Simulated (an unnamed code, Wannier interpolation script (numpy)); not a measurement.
# 1T TiSSe monolayer: spin Hall conductivity from Wannier functions, part 2 of 2

How well does 1T TiSSe monolayer turn a charge current into a spin current?

unnamed code; PBE, plane waves, spinors with spin–orbit coupling; Wannier interpolation.

So far. Step 5 (Topological invariants): The lowest 34 bands and the next ones touch, or come too close for this mesh to tell, so no index of the whole zone is read. Step 6 (Overlaps and projections): The run wrote the overlaps, projections and energies for the next step.

## Step 7: Sums over the zone

Level of this step: Wannier interpolation of PBE plane-wave DFT on spinors with spin-orbit coupling, norm-conserving fully relativistic potentials; rigid bands, intrinsic parts (Wannier interpolation script (numpy)).

Now the model is summed over the zone. Several meshes show the convergence; the finer ones use the symmetry of the state to skip equivalent points.

A script picks the subspace from the projections, lowers the spread by a short descent, and takes spin and orbital operators from the orthonormalised projections. Pairs of states closer than 0.02 eV are damped in the spin and orbital sums (the key broadening serves the optics alone). Meshes are rounded to multiples of the Wannier mesh, and the results are averaged over the point group, which imposes its zeros and equalities. The tops of the windows are set anew from the energies on the Wannier mesh. The cell holds 16.1 Å along the normal, vacuum included. Logs give S/cm of that cell; tables and results give the sheet's conductance, and components with a current or field along the normal have no meaning.

Contents of berry.in:

```
seed = w
model = projections
fermi_energy = -0.15476
temperature = 100
threads = 4
electrons = 16
meshes = 55 55 1  115 115 1  175 175 1
reduce_mesh = true
outer_window = -14.01 11.84
frozen_window = -14.01 2.85
subspace_iterations = 15
spread_steps = 150
start = atomic
broadening = 0.2
plane = -0.5 -0.5 -0.0  1 0 0  0 1 0
plane_points = 61
node_window = 0.2
node_mesh = 14
bands_file = bands.tsv
path = 0 0 0  0.5 -0 0  0.33333333 0.33333333 -0  0 0 0
check_window = 1.5
```

The run is started by

```bash
python berry.py berry.in
```

Log:

```text
Wannier interpolation of Berry-phase quantities

 bands 70, functions 28, k-points 25 (5 5 1), neighbours 8
 states in the outer window: 50 to 50; frozen: 22 to 24
 subspace: Omega_I = 34.0007 A^2 after 15 iterations; least singular value of the projections 2.59e-01; spread descent 150 steps; share on the trial orbitals 0.9797
 total spread 40.2797 A^2
   n      centre (A)                     spread (A^2)
   1   -0.0001   -0.0008    7.6941     4.0260
   2   -0.0001   -0.0008    7.6941     4.0260
   3   -0.0001   -0.0014    8.1888     1.1420
   4   -0.0001   -0.0014    8.1888     1.1420
   5    0.0000   -0.0090    8.1527     1.0389
   6    0.0000   -0.0090    8.1527     1.0389
[...]
sums are averaged over 12 operations of the point group (6 with time reversal)
 Fermi level of the model for 16 electrons at 100 K: -0.1178 eV (+37 meV from the typed one)

 bands on the path within 1.5 eV of the Fermi level: miss against the run's own, r.m.s. 6.7 meV, largest 29 meV (642 levels)
 model ready after 3 s

 anomalous Hall conductivity at the Fermi level (S/cm)
   mesh            T = 0: yz          zx          xy    |  T: yz          zx          xy       seconds   points summed
   55   55    1          0.0         0.0         0.0  |         0.0         0.0         0.0       1.0      3025
  115  115    1          0.0         0.0         0.0  |         0.0         0.0         0.0       0.5      1400
  175  175    1          0.0         0.0         0.0  |         0.0         0.0         0.0       1.0      3000
 mesh 55 55 1: spin Hall z:xy x:yz y:zx      26.8       1.1       1.5; orbital    -272.8      -6.5    -392.0; Nernst   0.000   0.000   0.000
 mesh 115 115 1: spin Hall z:xy x:yz y:zx      29.5       1.1       1.4; orbital    -273.9      -6.6    -394.6; Nernst   0.000   0.000   0.000
 mesh 175 175 1: spin Hall z:xy x:yz y:zx      33.7       1.1       1.4; orbital    -274.4      -6.6    -393.1; Nernst   0.000   0.000   0.000
 largest part removed by the averaging on the shifted mesh 55 55 1 (noise of model and mesh): ahc 2, shc 8, ohc 26

 at the Fermi level, T = 100 K: states below 15.999, density of states 1.256 /eV a cell
[...]
plasma energies xx yy zz (eV):    1.254    1.254    0.000
[...]
spin Hall conductivity ((hbar/e) S/cm); rows current, columns field
   x         0.0        0.0        0.0
             0.0        0.0        1.1
             0.0       -1.4        0.0
   y         0.0        0.0       -1.1
             0.0        0.0        0.0
             1.4        0.0        0.0
   z         0.0       33.7        0.0
           -33.7        0.0        0.0
             0.0        0.0        0.0
 orbital (atom-centred) Hall conductivity ((hbar/e) S/cm); rows current, columns field
   x      -220.7        0.0        0.0
             0.0      220.7       -6.6
             0.0      393.1        0.0
   y         0.0      220.7        6.6
           220.7        0.0        0.0
          -393.1        0.0        0.0
   z         0.0     -274.4        0.0
           274.4        0.0        0.0
             0.0        0.0        0.0
 Berry curvature dipole D_ab:   0.0000   0.0012   0.0000  -0.0012   0.0000   0.0000   0.0000   0.0000   0.0000

[...]
curvature map on 61 x 61 points: largest |Omega| x y z (A^2)        2.1        1.9       38.8

 touching points of neighbouring bands within 0.2 eV: 3 found (0 s; the search isn't exhaustive)
    k (fractional)              lower band  E-EF (eV)  Chern number
   0.0000   0.4990   0.0000       17      -0.023 line or unresolved
   0.4991   0.0000   0.0000       17      -0.028 line or unresolved
   0.0000   0.0000   0.0000       13       0.171 line or unresolved

 done after 8 s
```

The job ended after 8 s (4 threads of Arm Neoverse V2, shared host; peak memory 0.14 GiB; 16 s of CPU time).

Counting electrons on the dense mesh moves the Fermi energy by +37 meV from the typed one; the mesh and smearing of the self-consistent run and the miss of the model all enter. All sums of the script use the moved value.

The model follows the run's bands within 1.5 eV of the Fermi energy to 6.7 meV r.m.s. and 29 meV at worst, inside the 50 and 400 meV that were set as limits.

Wannier model against the run's bands. The electronic bands at the labelled points (eV, zero at the Fermi level of the self-consistent run; # counts the bands kept):

```tsv
point	#9	#10	#11	#12	#13	#14	#15	#16
Γ	0.21	0.21	0.40	0.40	0.41	0.41	0.44	0.44
0.47 of the way	-1.24	-1.11	-0.89	-0.86	0.35	0.36	1.38	1.39
M	-2.04	-2.04	-1.17	-1.17	0.01	0.01	1.37	1.37
0.53 of the way	-2.35	-2.31	-2.11	-2.02	0.69	0.71	1.42	1.44
K	-2.49	-2.45	-2.33	-2.33	1.06	1.07	1.36	1.39
0.53 of the way	-1.65	-1.63	-1.15	-1.06	0.65	0.67	1.14	1.20
Γ	0.21	0.21	0.40	0.40	0.41	0.41	0.44	0.44
```

The same for DFT:

```tsv
point	#9	#10	#11	#12	#13	#14	#15	#16
Γ	0.21	0.21	0.40	0.40	0.41	0.41	0.44	0.44
M	-2.01	-2.01	-1.16	-1.16	0.01	0.01	1.37	1.37
K	-2.50	-2.46	-2.32	-2.32	1.07	1.07	1.35	1.38
Γ	0.21	0.21	0.40	0.40	0.41	0.41	0.44	0.44
```

On the meshes from coarse to fine the spin Hall component z:xy at 100 K reads 0.112, 0.123 and 0.140 (hbar/e) e²/h. The last step changes it by about 12 %, so the sum is not converged.

T = 100 K, mesh [175, 175, 1]. Spin Hall conductivity, z:xy against shift of the Fermi energy, zero at the neutral filling:

shift of the Fermi energy (eV), spin Hall conductivity, z:xy ((hbar/e) e²/h) and a bar from the least value:
```
    -1.50      -0.43 
    -1.35      -0.13 #######
    -1.20       0.29 ################
    -1.05       0.43 ###################
    -0.95       0.39 ##################
    -0.80       0.33 #################
    -0.65       0.31 ################
    -0.50       0.28 ################
    -0.35       0.26 ###############
    -0.20       0.23 ###############
    -0.05       0.17 #############
     0.00       0.14 #############
     0.05       0.11 ############
     0.20      -0.23 #####
     0.35      -0.34 ##
     0.50       0.36 #################
     0.65       0.94 ##############################
     0.80       0.40 ##################
     0.95       0.12 ############
     1.05      -0.11 #######
     1.20      -0.09 #######
     1.35      -0.21 #####
     1.50      -0.34 ##
```

Sign(Ω) log10(1 + |Ω|/Å²), Ω along z of the filled states over k along [1.0, 0.0, 0.0] and k along [0.0, 1.0, 0.0].

Ten even steps from '0' (-0.47) to '9' (0.47), each cell a mean:
```
479877777777896401233322332103
026888888878897101234333333320
100489888888998201234444444332
210027999999998201233344444433
221001699999997200122334444433
221100158999997200011223344433
221110003899997200000112334433
221110000269997200000011233333
211110000014786200000001122222
000000000001357310000000000000
321111111222405042221222221133
668877777877769395778888888876
999999999999985246899999999999
777778889999997322589999988887
666667889999997200037999988877
665566788999997200001699988877
665556677889997200000048998877
665555566778997200000003899877
665555556667897100000000279987
766555555567897100111111015998
976666666567896101111111111379
698766776667895301222222221025
```
Columns: k along [1.0, 0.0, 0.0] from -0.5 to 0.5; rows upwards: k along [0.0, 1.0, 0.0] from -0.5 to 0.5.

## Step 8: What came out

```json
{"spin Hall conductivity z:xy (spin:current,field) at 100 K": "0.14 (hbar/e) e²/h", "Wannier functions": "28, miss along the path 6.7 meV r.m.s. near the Fermi energy"}
```

What this shows: The spin Hall conductivity z:xy is 0.14 (hbar/e) e²/h. Within ±1.0 eV this spin Hall component is largest in size, about 1.1, with the Fermi energy shifted by 0.60 eV, and it changes sign in that range; away from zero shift the mesh wasn't checked. In doubt: the spin Hall value (not converged in the mesh). The curvature on the map reaches about 39 Å². Only the intrinsic part is computed; wherever there are carriers, scattering adds side-jump and skew parts of either sign.

[Logs and program files are shortened in this print: banners, set-up blocks, solver, clock and traceback lines can be left out without a mark of their own.]

[Logs are printed without paths, hosts, clocks, repeated set-up lines and the standing remarks that a program may print on its own settings, such as how far it seeks lower states.]

[Hosts, paths, dates, database ids (printed as entryN), source tags and the programs' standing remarks are cut or masked in the printed files.]

[Where a cell is said to come from a database of computed structures, the database is the Materials Project.]

[Lattice constants of own cells that a recipe calls measured were typed without a cited source.]
